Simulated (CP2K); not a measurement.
# NEXAFS of 4-ethynylpyridine from linear-response TDDFT

Where do the core excitations of 4-ethynylpyridine lie (C K edge), and which settings decide that?

Calculated with CP2K 2026.2; linear-response TDDFT with core-valence separation, all-electron GAPW.

## (1) The structure

Bond lengths: C1–C2 1.201 Å, C2–C3 1.430 Å, C3–C4 1.391 Å, C4–C5 1.384 Å, C5–N6 1.351 Å, N6–C7 1.351 Å, C3–C8 1.391 Å, C7–C8 1.384 Å, C1–H9 1.065 Å, C4–H10 1.084 Å, C5–H11 1.086 Å, C7–H12 1.086 Å, C8–H13 1.084 Å. Angles: C1–C2–C3 180.0°, C2–C1–H9 180.0°, C2–C3–C4 120.2°, C2–C3–C8 120.2°, C4–C3–C8 119.7°, C3–C4–C5 118.0°, C3–C4–H10 121.6°, C5–C4–H10 120.4°, C4–C5–N6 123.8°, C4–C5–H11 121.0°, N6–C5–H11 115.2°, C5–N6–C7 116.8°, N6–C7–C8 123.8°, N6–C7–H12 115.2°.

## (2) Relaxing the start structure

The start structure is a rough guess, built from the bonding pattern.

run.inp reads:

```
&GLOBAL
  PROJECT mol
  RUN_TYPE GEO_OPT
  PRINT_LEVEL LOW
  PREFERRED_DIAG_LIBRARY SCALAPACK
&END GLOBAL
&MOTION
  &GEO_OPT
    OPTIMIZER BFGS
    MAX_ITER 60
    MAX_FORCE 6.0E-4
    MAX_DR 6.0E-3
    RMS_DR 3.0E-3
  &END GEO_OPT
&END MOTION
&FORCE_EVAL
  &DFT
    BASIS_SET_FILE_NAME BASIS_MOLOPT_UZH
    POTENTIAL_FILE_NAME POTENTIAL_UZH
    CHARGE 0
    &MGRID
      CUTOFF 320
      REL_CUTOFF 40
    &END MGRID
    &SCF
      EPS_SCF 1.0E-6
      MAX_SCF 60
    &END SCF
    &XC
      &XC_FUNCTIONAL PBE
      &END XC_FUNCTIONAL
    &END XC
  &END DFT
  &SUBSYS
    &CELL
      ABC 14 14 14
      PERIODIC XYZ
    &END CELL
    &TOPOLOGY
      &CENTER_COORDINATES
      &END CENTER_COORDINATES
    &END TOPOLOGY
    &COORD
      C     3.107900   -0.241100   -0.027500
      C     1.910800   -0.148200   -0.016900
      C     0.484700   -0.037600   -0.004300
      C    -0.123000    1.193800   -0.229200
      C    -1.505900    1.249200   -0.206800
      N    -2.296800    0.178200    0.020400
      C    -1.676600   -1.002300    0.235000
      C    -0.301500   -1.160900    0.232900
      H     4.169900   -0.323500   -0.036900
      H     0.459500    2.088700   -0.417100
      H    -2.031300    2.184700   -0.376200
      H    -2.336900   -1.845900    0.414900
      H     0.139200   -2.135100    0.411800
    &END COORD
    &KIND C
      BASIS_SET TZV2P-MOLOPT-PBE-GTH-q4
      POTENTIAL GTH-PBE-q4
    &END KIND
    &KIND N
      BASIS_SET TZV2P-MOLOPT-PBE-GTH-q5
      POTENTIAL GTH-PBE-q5
    &END KIND
    &KIND H
      BASIS_SET TZV2P-MOLOPT-PBE-GTH-q1
      POTENTIAL GTH-PBE-q1
    &END KIND
  &END SUBSYS
&END FORCE_EVAL
```

Started as:

```
> OMP_NUM_THREADS=2 cp2k.psmp -i run.inp -o run.out
```

Numbers of over 12 decimals in the logs are rounded to 6 here.

The log of the run:

```text
 [... set-up and first SCF ...]
    19 DIIS/Diag.  0.10E-05    2.1     0.00000090       -52.6391300561 -1.88E-12
  *** SCF run converged in    19 steps ***
  Electronic density on regular grids:        -38.0000000000        0.0000000000
  Core density on regular grids:               37.9999999972       -0.0000000028
  Total charge density on r-space grids:       -0.0000000028
  Total charge density g-space grids:          -0.0000000028
  Overlap energy of the core charge distribution:               1.84863e-05
[...]
Total charge density on r-space grids:       -0.0000000028
  Total charge density g-space grids:          -0.0000000028
  Overlap energy of the core charge distribution:               1.42998e-05
  Self energy of the core charge distribution:               -125.201044
  Core Hamiltonian energy:                                     38.709469
  Hartree energy:                                              50.209291
  Exchange-correlation energy:                                -16.358371
  Total energy:                                               -52.640641
 ENERGY| Total FORCE_EVAL ( QS ) energy [hartree]            -52.640641
```

Elapsed: 4.1 min, on 2 threads of Arm Neoverse V1, shared host; peak memory 1.5 GiB; 6.9 min of CPU time.

The optimisation converged. Bond lengths (Å): C1–C2 1.214, C2–C3 1.425, C3–C4 1.408, C3–C8 1.407, C4–C5 1.394, C5–N6 1.345, N6–C7 1.347, C7–C8 1.395, C–H 1.070 to 1.093.

## (3) C K edge, PBEh(45%), aug-cc-pVDZ

One atom of each bonding pattern is excited: C1 (bonded to C and H), C2 (bonded to 2 C), C3 (bonded to 3 C), C4 (bonded to 2 C and H), counted 2 times and C5 (bonded to C, N and H), counted 2 times.

run.inp reads:

```
&GLOBAL
  PROJECT mol
  RUN_TYPE ENERGY
  PRINT_LEVEL LOW
  PREFERRED_DIAG_LIBRARY SCALAPACK
&END GLOBAL
&FORCE_EVAL
  &DFT
    BASIS_SET_FILE_NAME EMSL_BASIS_SETS
    POTENTIAL_FILE_NAME POTENTIAL
    AUTO_BASIS RI_XAS MEDIUM
    CHARGE 0
    &MGRID
      CUTOFF 300
      REL_CUTOFF 50
      NGRIDS 5
    &END MGRID
    &QS
      METHOD GAPW
    &END QS
    &POISSON
      PERIODIC NONE
      PSOLVER WAVELET
    &END POISSON
    &SCF
      SCF_GUESS ATOMIC
      EPS_SCF 1.0E-07
      MAX_SCF 60
    &END SCF
    &XC
      &XC_FUNCTIONAL
        &HYB_GGA_XC_PBEH
          _BETA 0.45
        &END HYB_GGA_XC_PBEH
      &END XC_FUNCTIONAL
      &HF
        FRACTION 0.45
        &MEMORY
          MAX_MEMORY 4800
        &END MEMORY
      &END HF
    &END XC
    &XAS_TDP
      &DONOR_STATES
        DEFINE_EXCITED BY_INDEX
        ATOM_LIST 1 2 3 4 5
        STATE_TYPES 1s 1s 1s 1s 1s
        N_SEARCH 8
        LOCALIZE
      &END DONOR_STATES
      TAMM_DANCOFF T
      N_EXCITED 30
      GRID C 150 200
      &KERNEL
        RI_REGION 3
        &XC_FUNCTIONAL
          &HYB_GGA_XC_PBEH
            _BETA 0.45
          &END HYB_GGA_XC_PBEH
        &END XC_FUNCTIONAL
        &EXACT_EXCHANGE
          FRACTION 0.45
        &END EXACT_EXCHANGE
      &END KERNEL
    &END XAS_TDP
    &LOCALIZE
    &END LOCALIZE
  &END DFT
  &SUBSYS
    &CELL
      ABC 15 15 15
      PERIODIC NONE
    &END CELL
    &TOPOLOGY
      &CENTER_COORDINATES
      &END CENTER_COORDINATES
    &END TOPOLOGY
    &COORD
      C     3.138580   -0.245336   -0.024188
      C     1.927796   -0.152643   -0.013704
      C     0.506978   -0.041364   -0.002625
      C    -0.130226    1.193202   -0.228540
      C    -1.523427    1.246586   -0.208925
      N    -2.316556    0.182676    0.012390
      C    -1.697539   -0.993196    0.230811
      C    -0.313052   -1.160499    0.234276
      H     4.205340   -0.326827   -0.034712
      H     0.457653    2.090367   -0.414987
      H    -2.035665    2.196226   -0.380195
      H    -2.349480   -1.850643    0.414160
      H     0.129598   -2.138550    0.416238
    &END COORD
    &KIND C
      BASIS_SET aug-cc-pVDZ
      POTENTIAL ALL
    &END KIND
    &KIND N
      BASIS_SET aug-cc-pVDZ
      POTENTIAL ALL
    &END KIND
    &KIND H
      BASIS_SET aug-cc-pVDZ
      POTENTIAL ALL
    &END KIND
  &END SUBSYS
&END FORCE_EVAL
```

The log of the run:

```text
[banner, memory and clock lines left out]
 [... set-up lines ...]
 [... banner ...]
 TOTAL NUMBERS AND MAXIMUM NUMBERS
  Total number of            - Atomic kinds:                                   3
                             - Atoms:                                         13
                             - Shell sets:                                    89
                             - Shells:                                        97
                             - Primitive Cartesian functions:                171
                             - Cartesian basis functions:                    245
                             - Spherical basis functions:                    229
  Maximum angular momentum of the orbital basis functions:                     2
 SCF PARAMETERS         Density guess:                                    ATOMIC
                        max_scf:                                              60
                        max_scf_history:                                       0
                        max_diis:                                              4
                        eps_scf:                                        1.00E-07
                        eps_scf_history:                                0.00E+00
                        eps_diis:                                       1.00E-01
                        eps_eigval:                                     1.00E-05
                        level_shift [a.u.]:                             0.000000
                        Mixing method:                           DIRECT_P_MIXING
                        No outer SCF
 Extrapolation method: initial_guess
 Number of electrons:                                                         54
 Number of occupied orbitals:                                                 27
 Number of molecular orbitals:                                                27
 Number of orbital functions:                                                229
 Number of independent orbital functions:                                    229
 SCF WAVEFUNCTION OPTIMIZATION
  Step     Update method      Time    Convergence         Total energy    Change
     1 P_Mix/Diag. 0.40E+00   29.4     6.59924932      -326.5226744237 -3.27E+02
     2 P_Mix/Diag. 0.40E+00    5.8     3.57449868      -325.2733560954  1.25E+00
     3 P_Mix/Diag. 0.40E+00    5.9     2.10931465      -324.6980194549  5.75E-01
     4 P_Mix/Diag. 0.40E+00    5.8     1.30141107      -324.4194528051  2.79E-01
     5 P_Mix/Diag. 0.40E+00    5.9     0.82454501      -324.2771841251  1.42E-01
     6 P_Mix/Diag. 0.40E+00    5.9     0.52957842      -324.2010677365  7.61E-02
     7 P_Mix/Diag. 0.40E+00    5.8     0.34311725      -324.1588406565  4.22E-02
     8 P_Mix/Diag. 0.40E+00    5.9     0.22355796      -324.1347920236  2.40E-02
     9 P_Mix/Diag. 0.40E+00    5.9     0.14626208      -324.1208472344  1.39E-02
    10 P_Mix/Diag. 0.40E+00    5.9     0.09600953      -324.1126638812  8.18E-03
    11 DIIS/Diag.  0.56E-03    6.0     0.07496880      -324.1078239791  4.84E-03
    12 DIIS/Diag.  0.25E-04    5.9     0.00019373      -324.1006755075  7.15E-03
    13 DIIS/Diag.  0.85E-05    5.9     0.00002554      -324.1006755105 -2.94E-09
    14 DIIS/Diag.  0.64E-05    5.8     0.00002241      -324.1006755107 -2.61E-10
    15 DIIS/Diag.  0.32E-05    5.9     0.00001173      -324.1006755108 -6.11E-11
    16 DIIS/Diag.  0.37E-05    5.9     0.00000490      -324.1006755108 -2.27E-12
    17 DIIS/Diag.  0.60E-06    5.9     0.00000103      -324.1006755108 -6.42E-12
    18 DIIS/Diag.  0.31E-06    5.9     0.00000020      -324.1006755108 -2.84E-13
    19 DIIS/Diag.  0.89E-07    5.9     0.00000013      -324.1006755108  5.12E-13
    20 DIIS/Diag.  0.27E-07    5.9     0.00000005      -324.1006755108  0.00E+00
  *** SCF run converged in    20 steps ***
  Electronic density on regular grids:        -39.1026615247       14.8973384753
  Core density on regular grids:               54.0000000000       -0.0000000000
  Hard and soft densities (Lebedev):         -319.2482503358     -304.3509113190
  Total Rho_soft + Rho1_hard - Rho1_soft      -54.0000005416
  Total charge density (r-space):              -0.0000005416
  Total Rho_soft + Rho0_soft (g-space):        -0.0000006141
  Overlap energy of the core charge distribution:               6.22398e-05
  Self energy of the core charge distribution:               -258.641173
  Core Hamiltonian energy:                                    -56.690050
  Hartree energy:                                             102.953171
  Exchange-correlation energy:                                -10.079199
  Hartree-Fock Exchange energy:                               -20.050916
  GAPW| Exc from hard and soft atomic rho1:                   -16.143017
  GAPW| local Eh = 1 center integrals:                        -65.449555
  Total energy:                                              -324.100676
  !===========================================================================!
  !                              XAS TDP                                      !
  !    Starting TDDFPT driven X-rays absorption spectroscopy calculations     !
  !===========================================================================!
  # Create and initialize the XAS_TDP environment
 LOCALIZE| The spread relative to a set of orbitals is computed
[...]
[... set-up lines ...]
  XAS_TDP| Exact Exchange Kernel: Yes
  EXACT_EXCHANGE| Scale: 0.450
  EXACT_EXCHANGE| Potential : Coulomb
  EXACT_EXCHANGE| EPS_SCREENING: 1.0E-08
  XAS_TDP| Overlap matrix occupation:  1.00
  # Localizing core orbitals for better identification
    Spread Functional     sum_in -w_i ln(|z_in|^2)    sum_in w_i(1-|z_in|^2)
                          sum_in w_i(1-|z_in|^2)/n
    Initial Spread (Berry) :                 1.9051561058        1.8966924638
                                             0.2370865580
    Localization by iterative Jacobi rotation
    Localization  for spin   1 converged in      3 iterations
    Spread Functional     sum_in -w_i ln(|z_in|^2)    sum_in w_i(1-|z_in|^2)
                          sum_in w_i(1-|z_in|^2)/n
    Total Spread (Berry) :                   0.7601390938        0.7595424953
                                             0.0949428119
  # Diagonalize localized MOs wrt the KS matrix in the subspace of each excited
    atom for better donor state identification.
  # Assign the relevant subset of the    8  lowest energy MOs to excited atoms
                    Associated    Associated        Distance to   MO spread (Ang^2)
  Spin  MO index    atom index     atom kind    MO center (Ang)   -w_i ln(|z_ij|^2)
     1         2             3             C          5.659E-05           2.757E-02
     1         4             5             C          5.811E-05           2.757E-02
     1         5             2             C          1.785E-05           2.758E-02
     1         7             4             C          1.807E-05           2.757E-02
     1         8             1             C          3.097E-05           2.758E-02
  # Integrating the xc kernel on the atomic grids ...
      Excited atom, natoms in RI_REGION:
                 1                    4
                 2                    8
                 3                   10
                 4                    9
                 5                    8
  # Computing the RI 3-center Coulomb integrals ...
  # Computing the RI 3-center Exchange integrals for batch    1(/   3) of 2 atoms of kind: C
  # Start of calculations for donor state of type 1s for atom   3 of kind C
    The following localized MO(s) have been associated with the donor state(s)
    based on the overlap with the components of a minimal STO basis:
                                             Spin   MO index     overlap(sum)
                                                1          2          0.97675
    The next best overlap for spin 1 is 0.00000 for MO with index    1
    Mulliken population analysis retricted to the associated MO(s) yields:
                                                  Spin  MO index     charge
                                                     1         2      0.975
    Calculations done:
    First singlet XAS excitation energy (eV):                281.604067
  # Start of calculations for donor state of type 1s for atom   4 of kind C
    The following localized MO(s) have been associated with the donor state(s)
    based on the overlap with the components of a minimal STO basis:
                                             Spin   MO index     overlap(sum)
                                                1          7          0.96943
    The next best overlap for spin 1 is 0.00000 for MO with index    1
    Mulliken population analysis retricted to the associated MO(s) yields:
                                                  Spin  MO index     charge
                                                     1         7      0.967
    Calculations done:
    First singlet XAS excitation energy (eV):                281.179527
  # Computing the RI 3-center Exchange integrals for batch    2(/   3) of 1 atoms of kind: C
  # Start of calculations for donor state of type 1s for atom   5 of kind C
    The following localized MO(s) have been associated with the donor state(s)
    based on the overlap with the components of a minimal STO basis:
                                             Spin   MO index     overlap(sum)
                                                1          4          0.98463
    The next best overlap for spin 1 is 0.00000 for MO with index    1
    Mulliken population analysis retricted to the associated MO(s) yields:
                                                  Spin  MO index     charge
                                                     1         4      0.984
    Calculations done:
    First singlet XAS excitation energy (eV):                281.683834
  # Computing the RI 3-center Exchange integrals for batch    3(/   3) of 2 atoms of kind: C
  # Start of calculations for donor state of type 1s for atom   1 of kind C
    The following localized MO(s) have been associated with the donor state(s)
    based on the overlap with the components of a minimal STO basis:
                                             Spin   MO index     overlap(sum)
                                                1          8          0.98345
    The next best overlap for spin 1 is 0.00000 for MO with index    1
    Mulliken population analysis retricted to the associated MO(s) yields:
                                                  Spin  MO index     charge
                                                     1         8      0.982
    Calculations done:
    First singlet XAS excitation energy (eV):                281.322821
  # Start of calculations for donor state of type 1s for atom   2 of kind C
    The following localized MO(s) have been associated with the donor state(s)
    based on the overlap with the components of a minimal STO basis:
                                             Spin   MO index     overlap(sum)
                                                1          5          0.98312
    The next best overlap for spin 1 is 0.00000 for MO with index    1
    Mulliken population analysis retricted to the associated MO(s) yields:
                                                  Spin  MO index     charge
                                                     1         5      0.982
    Calculations done:
    First singlet XAS excitation energy (eV):                281.655586
  !===========================================================================!
  !     End of TDDFPT driven X-rays absorption spectroscopy calculations      !
  !===========================================================================!
 ENERGY| Total FORCE_EVAL ( QS ) energy [hartree]           -324.100676
```

Elapsed: 2.8 min, on 2 threads; peak memory 3.1 GiB.

229 basis functions. The leading line of an atom is its first one with 35 % of the strongest within 2.5 eV of its lowest line over the strength cut. The first lines with a strength over 0.0015, states within 0.01 eV together:

```csv
atom,energy (eV),states,"strength, one atom"
C1 (bonded to C and H),281.32,1,0.0423
,282.24,1,0.0486
,284.58,1,0.0057
,285.22,1,0.0057
,285.66,2,0.0068
,286.12,1,0.0085
,286.45,1,0.0027
C2 (bonded to 2 C),281.66,1,0.0272
,282.20,1,0.0531
,284.66,1,0.0299
,287.08,1,0.0025
,287.53,1,0.0016
,288.19,1,0.0028
,289.64,1,0.0052
C3 (bonded to 3 C),281.60,1,0.0478
,285.98,1,0.0024
,286.54,1,0.0098
,287.15,1,0.0034
,287.98,1,0.0026
,288.16,1,0.0072
,288.39,1,0.0084
"C4 (bonded to 2 C and H), 2 alike",281.18,1,0.0481
,282.78,1,0.0034
,284.67,1,0.0125
,285.58,1,0.0041
,285.76,1,0.0023
,286.17,1,0.0040
,286.28,1,0.0025
"C5 (bonded to C, N and H), 2 alike",281.68,1,0.0543
,283.40,1,0.0026
,285.34,1,0.0117
,286.33,1,0.0027
,286.92,2,0.0042
,287.12,1,0.0055
,287.69,1,0.0025
```

On this uncorrected scale the thresholds (GW2X ionisation energy less its shift, from the run below) lie at C1 286.5, C2 286.7, C3 287.5, C4 286.6 and C5 287.2 eV; lines above them are discretised continuum.

Broadened with Gaussians of full width 0.5 eV, alike atoms added (oscillator strength per eV; rows of zeros left out):

| E (eV) | sum | C1 | C2 | C3 |
| --- | --- | --- | --- | --- |
| 280.50 | 0.001 | 0.000 | 0.000 | 0.000 |
| 280.75 | 0.026 | 0.002 | 0.000 | 0.000 |
| 281.00 | 0.155 | 0.025 | 0.000 | 0.002 |
| 281.25 | 0.302 | 0.075 | 0.008 | 0.023 |
| 281.50 | 0.373 | 0.056 | 0.039 | 0.079 |
| 281.75 | 0.343 | 0.018 | 0.056 | 0.071 |
| 282.00 | 0.211 | 0.050 | 0.077 | 0.016 |
| 282.25 | 0.196 | 0.091 | 0.098 | 0.001 |
| 282.50 | 0.086 | 0.042 | 0.038 | 0.000 |
| 282.75 | 0.021 | 0.005 | 0.004 | 0.000 |
| 283.00 | 0.009 | 0.000 | 0.000 | 0.000 |
| 283.25 | 0.009 | 0.000 | 0.000 | 0.000 |
| 283.50 | 0.009 | 0.000 | 0.000 | 0.000 |
| 283.75 | 0.003 | 0.000 | 0.000 | 0.000 |
| 284.00 | 0.001 | 0.000 | 0.000 | 0.000 |
| 284.25 | 0.019 | 0.003 | 0.009 | 0.000 |
| 284.50 | 0.086 | 0.010 | 0.042 | 0.000 |
| 284.75 | 0.105 | 0.009 | 0.051 | 0.000 |
| 285.00 | 0.052 | 0.008 | 0.017 | 0.000 |
| 285.25 | 0.061 | 0.013 | 0.002 | 0.000 |
| 285.50 | 0.068 | 0.014 | 0.001 | 0.001 |
| 285.75 | 0.054 | 0.016 | 0.002 | 0.004 |
| 286.00 | 0.055 | 0.019 | 0.002 | 0.006 |
| 286.25 | 0.065 | 0.018 | 0.002 | 0.009 |
| 286.50 | 0.054 | 0.009 | 0.003 | 0.019 |
| 286.75 | 0.052 | 0.004 | 0.004 | 0.013 |
| 287.00 | 0.076 | 0.007 | 0.005 | 0.008 |
| 287.25 | 0.078 | 0.013 | 0.005 | 0.007 |
| 287.50 | 0.058 | 0.012 | 0.004 | 0.003 |
| 287.75 | 0.061 | 0.007 | 0.005 | 0.006 |
| 288.00 | 0.094 | 0.006 | 0.010 | 0.018 |
| 288.25 | 0.091 | 0.003 | 0.009 | 0.027 |
| 288.50 | 0.065 | 0.001 | 0.005 | 0.021 |
| 288.75 | 0.059 | 0.001 | 0.004 | 0.012 |
| 289.00 | 0.061 | 0.001 | 0.004 | 0.011 |
| 289.25 | 0.057 | 0.001 | 0.007 | 0.012 |
| 289.50 | 0.083 | 0.002 | 0.021 | 0.028 |

(Part 1 of 2 ends here.)

[Banner, clock and machine lines of the logs are left out without a mark of their own.]

[Logs are printed without paths, hosts, clocks, repeated set-up lines and the standing remarks that a program may print on its own settings, such as how far it seeks lower states.]

[Hosts, paths, dates, database ids (printed as entryN), source tags and the programs' standing remarks are cut or masked in the printed files.]
